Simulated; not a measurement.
# The 1T-PtSSe bilayer (AA) between two gates, part 2 of 3

Aim: charge, voltage and capacitance of the 1T-PtSSe bilayer (AA) in a field-effect set-up.

Plane-wave DFT, PBE-D3(BJ), built-in PAW (the session's first sound run).

So far. Step 2 (Relaxation): The lattice constant a goes from 3.660 to 3.647 Å.

### Step 3. Gated layer, added electrons 0, start network

The slab is cut off from its images along the normal. A charged sheet stands for each gate, the layer takes the opposite charge, and a barrier ahead of the sheet keeps electrons from leaking to it. The uncharged case sets the zero; a dense mesh is needed because few carriers fill a small part of the zone.

The cell differs from the one that the last finished run ended in (c 45.595 → 44.697 Å).

File input.yaml:

```yaml
crystal:
  lattice:
    - [3.6466108191, 0.0, 0.0]
    - [-1.8233054096, 3.1580576071, 0.0]
    - [0.0, 0.0, 44.6967656715]
  atoms:
    - { symbol: Se, position: [0.6666666667, 0.3333333333, 0.4172561419] }
    - { symbol: Pt, position: [0.0, 0.0, 0.4474876609] }
    - { symbol: S, position: [0.3333333333, 0.6666666667, 0.474093032] }
    - { symbol: Se, position: [0.6666666667, 0.3333333333, 0.5261320379] }
    - { symbol: Pt, position: [0.0, 0.0, 0.5555364581] }
    - { symbol: S, position: [0.3333333333, 0.6666666667, 0.5827438581] }
  periodic: [true, true, false]
  symmetry: { detect: true }
kpoints:
  mp_grid: { grid: [48, 48, 1] }
  band_path:
    path: [[0, 0, 0], [0.5, 0, 0], [0.33333333, 0.33333333, 0], [0, 0, 0]]
    npoints: 16
hamiltonian:
  xc: pbe
  dispersion: d3bj
scf:
  occupations: { method: fermi_dirac, width: 0.02585 }
  convergence: { dr2_threshold: 1.0e-10 }
output:
  forces: true
  eigenvalues: true
  dos: { projected: true, e_range: [-3, 3], de: 0.01 }
  write_potential: true
  write_density: true
  volumetric_format: npy
  elf: true
external_charges:
  - { charge: 0, barrier: 10, axis: 3, height: 29.047, sigma: 0.25 }
  - { charge: 0, barrier: 10, axis: 3, height: 15.65, sigma: 0.25 }
```

Launch:

```sh
> dft run input.yaml --threads 4 --pin off --max-ram 12288MiB --backend cpu --events-out ev --progress --plain --runs-dir out
```

Numbers of over 12 decimals in the logs are rounded to 6 here.

The log of the run:

```text
[...]
Crystal: 6 atoms, lattice volume = 514.737 Å³
Basis set: ecut = 420 eV, 9929 PW (Γ), exchange–correlation on 50×50×600 points (8 copies of the dense FFT grid, shifted against one another)
Bands: 48, of which v1, the nominal top of the filled ones, is band 40 counted from 1 (39 counted from 0)
Symmetry: 6 space group operations
[...]
k-points: 217 of 2304 (time reversal used)
[...]
SCF iter   1: F=—  HF=-37792.599284 eV  |F-HF|=—  |Δ(HF+E_count)|=         —  Δρ=1.85e-3  dr2=4.87e-2  ethr=1.77e-3  ⟨swp⟩=22.4  Hψ=86909  notcnv=0  defer=62
[...]
SCF iter  15: F=-37792.600200 eV  HF=-37792.600200 eV  |F-HF|=7.28e-12  |Δ(HF+E_count)|=  3.49e-10  Δρ=9.65e-8  dr2=8.12e-11  ethr=1.00e-12  ⟨swp⟩=22.9  Hψ=89853  notcnv=0
SCF 1 converged in 15 iterations: F = -37792.600200 eV  dr2 = 8.12e-11
[...]
NSCF: frozen V_eff on 49 k-points
[...]
SCF converged after 15 iterations
Free energy (F): -37792.600200 eV
[...]
Internal energy: -37792.600181 eV  (E = F + TS)
E sigma→0 (E₀):  -37792.600191 eV
Entropy (-TS):   -0.000019 eV (-0.003 meV/atom)
Fermi energy:    -4.864685 eV
[...]
--- Forces (eV/Å), atoms and charges each counted from 1 ---
  atom   1  Se     0.00000000    -0.00000000     0.03137501
  atom   2  Pt    -0.00000000     0.00000000     0.00133420
  atom   3  S     -0.00000000     0.00000000    -0.00111342
  atom   4  Se     0.00000000    -0.00000000     0.00234638
  atom   5  Pt     0.00000000     0.00000000    -0.00121003
  atom   6  S     -0.00000000     0.00000000    -0.02053741
  external charge   1     0.00000000     0.00000000     0.02260285
  external charge   2     0.00000000     0.00000000    -0.03479691
  max |Σ_I F_I| component, the external charges' with the atoms': 6.74e-7 eV/Å
--- Band table (eV; the first three rows and the last of 217) ---
  k-point 0: bands = [... 36 lower, -6.4317, -5.9424, -5.9424, -5.3037, -3.2670, -3.2670, -2.6096, -2.6096, ... 4 higher]
  k-point 1: bands = [... 36 lower, -6.4189, -5.9404, -5.9342, -5.2809, -3.3007, -3.2761, -2.6422, -2.6158, ... 4 higher]
  k-point 2: bands = [... 36 lower, -6.4156, -5.9347, -5.9138, -5.2212, -3.3937, -3.3024, -2.7352, -2.6340, ... 4 higher]
  k-point 216: bands = [... 36 lower, -7.2405, -7.0946, -6.7613, -6.4241, -4.7015, -4.1662, -3.4617, -3.1268, ... 4 higher]
```

The job ended after 2.9 min (4 threads of Intel Xeon Gold 6455B (Sapphire Rapids), shared host; peak memory 3.5 GiB; 11 min of CPU time).

This step gave:

```
gap along the path                                                                  : 0.3433 eV
smallest direct gap along the path                                                  : 0.9065 eV
gap, the smaller of path and mesh                                                   : 0.3433 eV
potential beyond the upper barrier and gate, less the barrier, from the Fermi level : 5.436 eV
```

Running mean over a fixed 2.5 Å (it still follows the layers) of the planar mean; beyond a gate it holds the 10 eV model barrier. The electron's electrostatic potential energy less the Fermi level by z:

```tsv
z (Å)	electron's electrostatic potential energy less the Fermi level (eV)
4	14.3
5	14.3
6	14.3
7	14.3
8	14.3
9	14.3
10	14.3
11	14.3
12	14.3
13	14.3
14	14.3
15	11.9
16	7.82
17	2.95
18	-0.980
19	-7.18
20	-9.85
21	-7.33
22	-2.50
23	-2.35
24	-7.79
25	-9.52
26	-5.54
27	0.951
28	5.82
29	10.2
30	14.1
31	15.4
32	15.4
33	15.4
34	15.4
35	15.4
36	15.4
37	15.4
38	15.4
39	15.4
40	15.4
41	15.4
```

The density of states has structure finer than the step of the table below, so its rows give means over 0.1 eV, whole bins alone (the curve runs from -3 to 2.16 eV). Peaks (eV: height): -2.92: 9.74, -2.31: 9.05, -1.89: 11.1, -1.54: 8.95, -1.06: 10.0, 1.35: 10.3, 1.69: 11.9.

The density of states by energy, zero at the Fermi level of the run, which the smearing sets inside the gap; means over each step:

```tsv
energy (eV)	density of states (states/eV a cell)
-2.9	6.62
-2.8	4.11
-2.7	4.09
-2.6	4.80
-2.5	5.14
-2.4	4.30
-2.3	5.76
-2.2	4.35
-2.1	4.32
-2.0	4.92
-1.9	9.19
-1.8	6.36
-1.7	6.41
-1.6	5.40
-1.5	5.06
-1.4	3.04
-1.3	2.86
-1.2	3.00
-1.1	4.83
-1.0	4.15
-0.9	2.74
-0.8	1.94
-0.7	1.33
-0.6	0.681
-0.5	0.495
-0.4	0.562
-0.3	0.698
-0.2	1.10
-0.1	0
0.0	0
0.1	0.00125
0.2	0.884
0.3	2.86
0.4	4.57
0.5	3.43
0.6	1.81
0.7	2.63
0.8	4.40
0.9	5.77
1.0	4.11
1.1	4.09
1.2	4.52
1.3	4.16
1.4	6.05
1.5	3.93
1.6	3.84
1.7	9.51
1.8	4.80
1.9	3.89
2.0	2.21
2.1	1.45
```

Projected DOS per atom over height of the atomic layer and energy from the Fermi level. Layers: Se Pt S Se Pt S from below.

Values in states/eV, 22 rows by 6 columns, each cell a mean:
```
0.17 0.14 0.19 0.63 0.45 0.50
0.47 0.44 0.62 1.64 1.25 1.31
0.42 0.36 0.52 1.23 0.97 0.97
0.70 0.54 0.76 1.27 0.97 0.91
1.12 0.88 0.84 0.41 0.40 0.40
1.25 1.14 1.00 0.38 0.49 0.48
0.59 0.56 0.46 0.13 0.21 0.24
0.99 1.00 0.79 0.19 0.39 0.45
0.17 0.17 0.11 0.02 0.05 0.06
0.03 0.01 0.05 0.05 0.01 0.03
0.12 0.04 0.18 0.20 0.04 0.15
0.11 0.05 0.10 0.11 0.06 0.16
0.24 0.10 0.18 0.35 0.22 0.56
0.31 0.12 0.20 1.18 0.67 1.81
0.27 0.15 0.22 0.73 0.59 0.95
0.77 0.35 0.86 0.71 0.76 0.97
1.28 0.93 1.30 0.81 0.68 0.90
1.28 0.98 1.19 0.94 1.19 1.21
0.72 0.77 0.70 0.63 0.89 0.76
0.94 1.10 0.74 0.58 0.86 0.60
0.82 1.07 0.74 0.48 0.84 0.46
0.79 0.98 0.66 0.77 2.05 0.72
```
Columns: height of the atomic layer (Å) from 18.6 to 26.0 (not evenly spaced); rows upwards: energy from the Fermi level (eV) from -2.98 to 2.12.

The electronic bands at the labelled points (eV, zero at the Fermi level of the run, which the smearing sets inside the gap):

```tsv
point	band 37	band 38	band 39	band 40	band 41	band 42	band 43	band 44
Γ	-1.57	-1.08	-1.08	-0.44	1.60	1.60	2.26	2.26
halfway	-1.81	-1.37	-1.29	-0.79	0.26	1.13	1.32	1.91
M	-3.00	-2.78	-2.59	-1.79	1.09	1.26	1.75	2.12
halfway	-2.71	-2.45	-1.85	-1.58	0.72	0.82	1.41	1.88
K	-2.38	-2.23	-1.90	-1.56	0.16	0.70	1.40	1.74
halfway	-1.77	-1.64	-1.25	-0.78	0.50	0.71	1.14	1.71
Γ	-1.57	-1.08	-1.08	-0.44	1.60	1.60	2.26	2.26
```

Electrostatic potential energy in the ca plane at fractional y = 0.000, with atoms of Pt within 0.2 Å of it. With pseudopotentials it is smooth inside the atoms' cores, unlike the true potential.

Values in eV, 6 rows by 16 columns, each cell a mean:
```
  9   9   9   2  -1  -2 -17 -67 -22  -1  -2 -26 -66 -13   0   0
  9   9   9   2  -1  -3  -7 -19  -7  -2  -3  -8 -18  -5  -1   0
  9   9   9   2  -1  -5  -9  -4  -7  -4  -6  -8  -4  -6  -2   0
  9   9   9   2  -1  -5  -8  -6  -6  -3  -5  -7  -5  -6  -2   0
  9   9   9   2  -1  -2  -9 -35 -10  -2  -2 -12 -34  -7  -1   0
  9   9   9   2  -1  -1 -21 -72 -27  -1  -2 -31 -71 -16   0   0
```
Columns run along c (16.0 Å, from fractional 0.28 to 0.64 of the cell; values clipped at the 3rd and 97th percentile), rows up along a (3.6 Å). Atoms in or near the plane, at fractional coordinates: Pt at (0.45, 0.00), Pt at (0.56, 0.00).

ELF in the ca plane at fractional y = 0.000, with atoms of Pt within 0.2 Å of it. It is the smooth field of the valence electrons, not physical close to the nuclei.

Ten even steps from '0' (0.00) to '9' (0.69), each cell a mean:
```
00000000000000012469998531000235899863200000
00000000000000123446875331001244578543210000
00000000000012456654444553113565444455542100
00000000000136888864335786215787533478876310
00000000000257999874236897326887522589997520
00000000000247999874236886326887522579987420
00000000000024677764335664214676433467764210
00000000000001234445654432002344466444321000
00000000000000012357986431000234799753200000
00000000000000012479999631000246999974200000
```
Columns run along c (16.0 Å, from fractional 0.28 to 0.64 of the cell), rows up along a (3.6 Å). Atoms in or near the plane, at fractional coordinates: Pt at (0.45, 0.00), Pt at (0.56, 0.00).

Valence density in the ca plane at fractional y = 0.000, with atoms of Pt within 0.2 Å of it. It is the smooth field of the valence electrons, not physical close to the nuclei.

Values in units of 1e0 e/Å³, 6 rows by 16 columns, each cell a mean:
```
0.0 0.0 0.0 0.0 0.0 0.1 1.0 6.9 1.3 0.1 0.1 1.7 6.8 0.7 0.0 0.0
0.0 0.0 0.0 0.0 0.0 0.1 0.4 1.0 0.4 0.1 0.1 0.4 1.0 0.3 0.1 0.0
0.0 0.0 0.0 0.0 0.0 0.2 0.3 0.2 0.3 0.2 0.2 0.3 0.2 0.3 0.1 0.0
0.0 0.0 0.0 0.0 0.0 0.2 0.3 0.3 0.3 0.2 0.2 0.3 0.3 0.3 0.1 0.0
0.0 0.0 0.0 0.0 0.0 0.1 0.4 2.1 0.5 0.1 0.1 0.6 2.1 0.4 0.1 0.0
0.0 0.0 0.0 0.0 0.0 0.0 1.3 8.9 1.8 0.1 0.1 2.3 8.7 0.9 0.0 0.0
```
Columns run along c (16.0 Å, from fractional 0.28 to 0.64 of the cell), rows up along a (3.6 Å). Atoms in or near the plane, at fractional coordinates: Pt at (0.45, 0.00), Pt at (0.56, 0.00).

The gap, the smaller of path and mesh, is 0.343 eV.

### Step 4. Gated layer, added electrons -1×10¹³ per cm²

Changes to input.yaml since step 3:

```diff
@@ -14,2 +14,3 @@
   symmetry: { detect: true }
+total_charge: 0.011516
 kpoints:
@@ -28,3 +29,2 @@
   eigenvalues: true
-  dos: { projected: true, e_range: [-3, 3], de: 0.01 }
   write_potential: true
@@ -32,5 +32,6 @@
   volumetric_format: npy
-  elf: true
 external_charges:
   - { charge: 0, barrier: 10, axis: 3, height: 29.047, sigma: 0.25 }
+  - { charge: -0.005758, axis: 3, height: 30.547, sigma: 0.42 }
   - { charge: 0, barrier: 10, axis: 3, height: 15.65, sigma: 0.25 }
+  - { charge: -0.005758, axis: 3, height: 14.15, sigma: 0.42 }
```

The log of the run:

```text
[...]
Crystal: 6 atoms, lattice volume = 514.737 Å³
Basis set: ecut = 420 eV, 9929 PW (Γ), exchange–correlation on 50×50×600 points (8 copies of the dense FFT grid, shifted against one another)
Bands: 48, of which v1, the nominal top of the filled ones, is band 40 counted from 1 (39 counted from 0)
Symmetry: 6 space group operations
[...]
k-points: 217 of 2304 (time reversal used)
[...]
SCF iter   1: F=—  HF=-37794.625180 eV  |F-HF|=—  |Δ(HF+E_count)|=         —  Δρ=4.42e-2  dr2=1.18e1  ethr=3.10e-3  ⟨swp⟩=23.3  Hψ=82658  notcnv=0
[...]
SCF iter  17: F=-37792.541086 eV  HF=-37792.541086 eV  |F-HF|=9.60e-10  |Δ(HF+E_count)|=  5.68e-10  Δρ=5.39e-8  dr2=1.23e-11  ethr=1.00e-12  ⟨swp⟩=25.6  Hψ=94137  notcnv=0
SCF 1 converged in 17 iterations: F = -37792.541086 eV  dr2 = 1.23e-11
[...]
SCF converged after 17 iterations
Free energy (F): -37792.541086 eV
[...]
Internal energy: -37792.540175 eV  (E = F + TS)
E sigma→0 (E₀):  -37792.540630 eV
Entropy (-TS):   -0.000911 eV (-0.152 meV/atom)
Fermi energy:    -5.330599 eV
[...]
--- Forces (eV/Å), atoms and charges each counted from 1 ---
  atom   1  Se     0.00000000    -0.00000000     0.02895824
  atom   2  Pt    -0.00000000     0.00000000     0.00872113
  atom   3  S     -0.00000000     0.00000000    -0.00238181
  atom   4  Se     0.00000000    -0.00000000     0.00459475
  atom   5  Pt     0.00000000     0.00000000    -0.00897524
  atom   6  S     -0.00000000     0.00000000    -0.01912880
  external charge   1     0.00000000     0.00000000     0.02174031
  external charge   2     0.00000000     0.00000000    -0.00026071
  external charge   3     0.00000000     0.00000000    -0.03352930
  external charge   4     0.00000000     0.00000000     0.00026086
  max |Σ_I F_I| component, the external charges' with the atoms': 5.72e-7 eV/Å
--- Band table (eV; the first three rows and the last of 217) ---
  k-point 0: bands = [... 36 lower, -6.7486, -6.2590, -6.2590, -5.6193, -3.5825, -3.5825, -2.9258, -2.9258, ... 4 higher]
  k-point 1: bands = [... 36 lower, -6.7340, -6.2570, -6.2502, -5.5968, -3.6161, -3.5916, -2.9583, -2.9320, ... 4 higher]
  k-point 2: bands = [... 36 lower, -6.7295, -6.2513, -6.2285, -5.5377, -3.7090, -3.6179, -3.0512, -2.9502, ... 4 higher]
  k-point 216: bands = [... 36 lower, -7.5547, -7.4116, -7.0778, -6.7373, -5.0140, -4.4800, -3.7774, -3.4407, ... 4 higher]
```

It took 2.5 min on 4 threads; peak memory 3.4 GiB; 10 min of CPU time.

Numbers from this step:

| Quantity | Value |
| --- | --- |
| energy at zero smearing | -37792.5406 eV |
| potential beyond the upper barrier and gate, less the barrier, from the Fermi level | 5.908 eV |

The electronic bands at the labelled points (eV, zero at the Fermi level):

```tsv
point	band 37	band 38	band 39	band 40	band 41	band 42	band 43	band 44
Γ	-1.42	-0.93	-0.93	-0.29	1.75	1.75	2.40	2.40
halfway	-1.66	-1.22	-1.14	-0.63	0.42	1.28	1.47	2.06
M	-2.85	-2.63	-2.44	-1.64	1.24	1.41	1.91	2.27
halfway	-2.56	-2.29	-1.69	-1.43	0.88	0.98	1.56	2.03
K	-2.22	-2.08	-1.75	-1.41	0.32	0.85	1.55	1.89
halfway	-1.62	-1.49	-1.10	-0.63	0.65	0.86	1.29	1.86
Γ	-1.42	-0.93	-0.93	-0.29	1.75	1.75	2.40	2.40
```

Against the uncharged case this takes -0.47 V.

### Step 5. Gated layer, added electrons -2×10¹³ per cm²

Changes to input.yaml since step 4:

```diff
@@ -14,3 +14,3 @@
   symmetry: { detect: true }
-total_charge: 0.011516
+total_charge: 0.023032
 kpoints:
@@ -34,4 +34,4 @@
   - { charge: 0, barrier: 10, axis: 3, height: 29.047, sigma: 0.25 }
-  - { charge: -0.005758, axis: 3, height: 30.547, sigma: 0.42 }
+  - { charge: -0.011516, axis: 3, height: 30.547, sigma: 0.42 }
   - { charge: 0, barrier: 10, axis: 3, height: 15.65, sigma: 0.25 }
-  - { charge: -0.005758, axis: 3, height: 14.15, sigma: 0.42 }
+  - { charge: -0.011516, axis: 3, height: 14.15, sigma: 0.42 }
```

The log of the run:

```text
[...]
Crystal: 6 atoms, lattice volume = 514.737 Å³
Basis set: ecut = 420 eV, 9929 PW (Γ), exchange–correlation on 50×50×600 points (8 copies of the dense FFT grid, shifted against one another)
Bands: 48, of which v1, the nominal top of the filled ones, is band 40 counted from 1 (39 counted from 0)
Symmetry: 6 space group operations
[...]
k-points: 217 of 2304 (time reversal used)
[...]
--- Band table (eV; the first three rows and the last of 217) ---
  k-point 0: bands = [... 36 lower, -7.0662, -6.5763, -6.5763, -5.9357, -3.8987, -3.8987, -3.2427, -3.2427, ... 4 higher]
  k-point 1: bands = [... 36 lower, -7.0497, -6.5743, -6.5670, -5.9134, -3.9323, -3.9077, -3.2752, -3.2489, ... 4 higher]
  k-point 2: bands = [... 36 lower, -7.0441, -6.5687, -6.5439, -5.8549, -4.0250, -3.9341, -3.3680, -3.2671, ... 4 higher]
  k-point 216: bands = [... 36 lower, -7.8695, -7.7294, -7.3951, -7.0512, -5.3273, -4.7946, -4.0938, -3.7553, ... 4 higher]
[key lines of the parts left out:]
SCF converged after 15 iterations
Free energy (F): -37792.478096 eV
Fermi energy:    -5.671302 eV
```

Run time: 2.1 min. Hardware: 4 threads; peak memory 3.4 GiB.

Against the uncharged case this takes -0.81 V.

### Step 6. Gated layer, added electrons -4×10¹³ per cm²

Changes to input.yaml since step 5:

```diff
@@ -14,3 +14,3 @@
   symmetry: { detect: true }
-total_charge: 0.023032
+total_charge: 0.046064
 kpoints:
@@ -34,4 +34,4 @@
   - { charge: 0, barrier: 10, axis: 3, height: 29.047, sigma: 0.25 }
-  - { charge: -0.011516, axis: 3, height: 30.547, sigma: 0.42 }
+  - { charge: -0.023032, axis: 3, height: 30.547, sigma: 0.42 }
   - { charge: 0, barrier: 10, axis: 3, height: 15.65, sigma: 0.25 }
-  - { charge: -0.011516, axis: 3, height: 14.15, sigma: 0.42 }
+  - { charge: -0.023032, axis: 3, height: 14.15, sigma: 0.42 }
```

The log of the run:

```text
[...]
Crystal: 6 atoms, lattice volume = 514.737 Å³
Basis set: ecut = 420 eV, 9929 PW (Γ), exchange–correlation on 50×50×600 points (8 copies of the dense FFT grid, shifted against one another)
Bands: 48, of which v1, the nominal top of the filled ones, is band 40 counted from 1 (39 counted from 0)
Symmetry: 6 space group operations
[...]
k-points: 217 of 2304 (time reversal used)
[...]
--- Band table (eV; the first three rows and the last of 217) ---
  k-point 0: bands = [... 36 lower, -7.7034, -7.2131, -7.2131, -6.5704, -4.5330, -4.5330, -3.8785, -3.8785, ... 4 higher]
  k-point 1: bands = [... 36 lower, -7.6829, -7.2111, -7.2026, -6.5487, -4.5665, -4.5420, -3.9110, -3.8847, ... 4 higher]
  k-point 2: bands = [... 36 lower, -7.6752, -7.2054, -7.1767, -6.4913, -4.6589, -4.5683, -4.0036, -3.9030, ... 4 higher]
  k-point 216: bands = [... 36 lower, -8.5011, -8.3669, -8.0315, -7.6810, -5.9558, -5.4257, -4.7286, -4.3865, ... 4 higher]
[key lines of the parts left out:]
SCF converged after 15 iterations
Free energy (F): -37792.341262 eV
Fermi energy:    -6.338215 eV
```

Elapsed: 2.2 min, on 4 threads; peak memory 3.4 GiB.

The electronic bands at the labelled points (eV, zero at the Fermi level):

```tsv
point	band 37	band 38	band 39	band 40	band 41	band 42	band 43	band 44
Γ	-1.37	-0.87	-0.87	-0.23	1.81	1.81	2.46	2.46
halfway	-1.61	-1.15	-1.09	-0.57	0.48	1.33	1.52	2.11
M	-2.80	-2.57	-2.37	-1.58	1.30	1.46	1.97	2.33
halfway	-2.50	-2.23	-1.63	-1.37	0.94	1.04	1.62	2.09
K	-2.16	-2.03	-1.69	-1.34	0.38	0.91	1.61	1.95
halfway	-1.56	-1.43	-1.04	-0.57	0.71	0.93	1.35	1.91
Γ	-1.37	-0.87	-0.87	-0.23	1.81	1.81	2.46	2.46
```

Against the uncharged case this takes -1.47 V.

### Step 7. Gated layer, added electrons -7×10¹³ per cm²

Changes to input.yaml since step 6:

```diff
@@ -14,3 +14,3 @@
   symmetry: { detect: true }
-total_charge: 0.046064
+total_charge: 0.080614
 kpoints:
@@ -34,4 +34,4 @@
   - { charge: 0, barrier: 10, axis: 3, height: 29.047, sigma: 0.25 }
-  - { charge: -0.023032, axis: 3, height: 30.547, sigma: 0.42 }
+  - { charge: -0.040307, axis: 3, height: 30.547, sigma: 0.42 }
   - { charge: 0, barrier: 10, axis: 3, height: 15.65, sigma: 0.25 }
-  - { charge: -0.023032, axis: 3, height: 14.15, sigma: 0.42 }
+  - { charge: -0.040307, axis: 3, height: 14.15, sigma: 0.42 }
```

The log of the run:

```text
[...]
Crystal: 6 atoms, lattice volume = 514.737 Å³
Basis set: ecut = 420 eV, 9929 PW (Γ), exchange–correlation on 50×50×600 points (8 copies of the dense FFT grid, shifted against one another)
Bands: 48, of which v1, the nominal top of the filled ones, is band 40 counted from 1 (39 counted from 0)
Symmetry: 6 space group operations
[...]
k-points: 217 of 2304 (time reversal used)
[...]
--- Band table (eV; the first three rows and the last of 217) ---
  k-point 0: bands = [... 36 lower, -8.6640, -8.1730, -8.1730, -7.5273, -5.4891, -5.4891, -4.8371, -4.8371, ... 4 higher]
  k-point 1: bands = [... 36 lower, -8.6368, -8.1710, -8.1607, -7.5063, -5.5225, -5.4982, -4.8694, -4.8432, ... 4 higher]
  k-point 2: bands = [... 36 lower, -8.6266, -8.1654, -8.1306, -7.4506, -5.6146, -5.5245, -4.9618, -4.8614, ... 4 higher]
  k-point 216: bands = [... 36 lower, -9.4536, -9.3281, -8.9908, -8.6305, -6.9034, -6.3773, -5.6857, -5.3383, ... 4 higher]
[key lines of the parts left out:]
SCF converged after 15 iterations
Free energy (F): -37792.109131 eV
Fermi energy:    -7.335723 eV
```

Wall time 2.1 min (4 threads); peak memory 3.4 GiB; 8.4 min of CPU time.

Electronic bands along the path, in eV, zero at the Fermi level:

```tsv
point	band 37	band 38	band 39	band 40	band 41	band 42	band 43	band 44
Γ	-1.33	-0.84	-0.84	-0.19	1.85	1.85	2.50	2.50
halfway	-1.57	-1.11	-1.05	-0.51	0.53	1.38	1.57	2.15
M	-2.76	-2.54	-2.32	-1.54	1.35	1.51	2.01	2.37
halfway	-2.46	-2.19	-1.58	-1.33	0.99	1.08	1.67	2.13
K	-2.12	-1.99	-1.66	-1.29	0.43	0.96	1.65	2.00
halfway	-1.52	-1.38	-0.99	-0.53	0.76	0.97	1.39	1.95
Γ	-1.33	-0.84	-0.84	-0.19	1.85	1.85	2.50	2.50
```

Against the uncharged case this takes -2.47 V.

[end of part 2 of 3]

[Logs are printed without paths, hosts, clocks, repeated set-up lines and the standing remarks that a program may print on its own settings, such as how far it seeks lower states.]

[Hosts, paths, dates, database ids (printed as entryN), source tags and the programs' standing remarks are cut or masked in the printed files.]

[Maps of the electrostatic potential energy from the program leave out the sawtooth potential of an applied field or a dipole correction, so their vacuum need not be flat; planar profiles and work functions include it.]

[The density of states shown here was stored with 400 of the rows of the run's finer table, so its peaks can read low, often by over a quarter, or be missed, and its means over a window can be off by a tenth or more.]
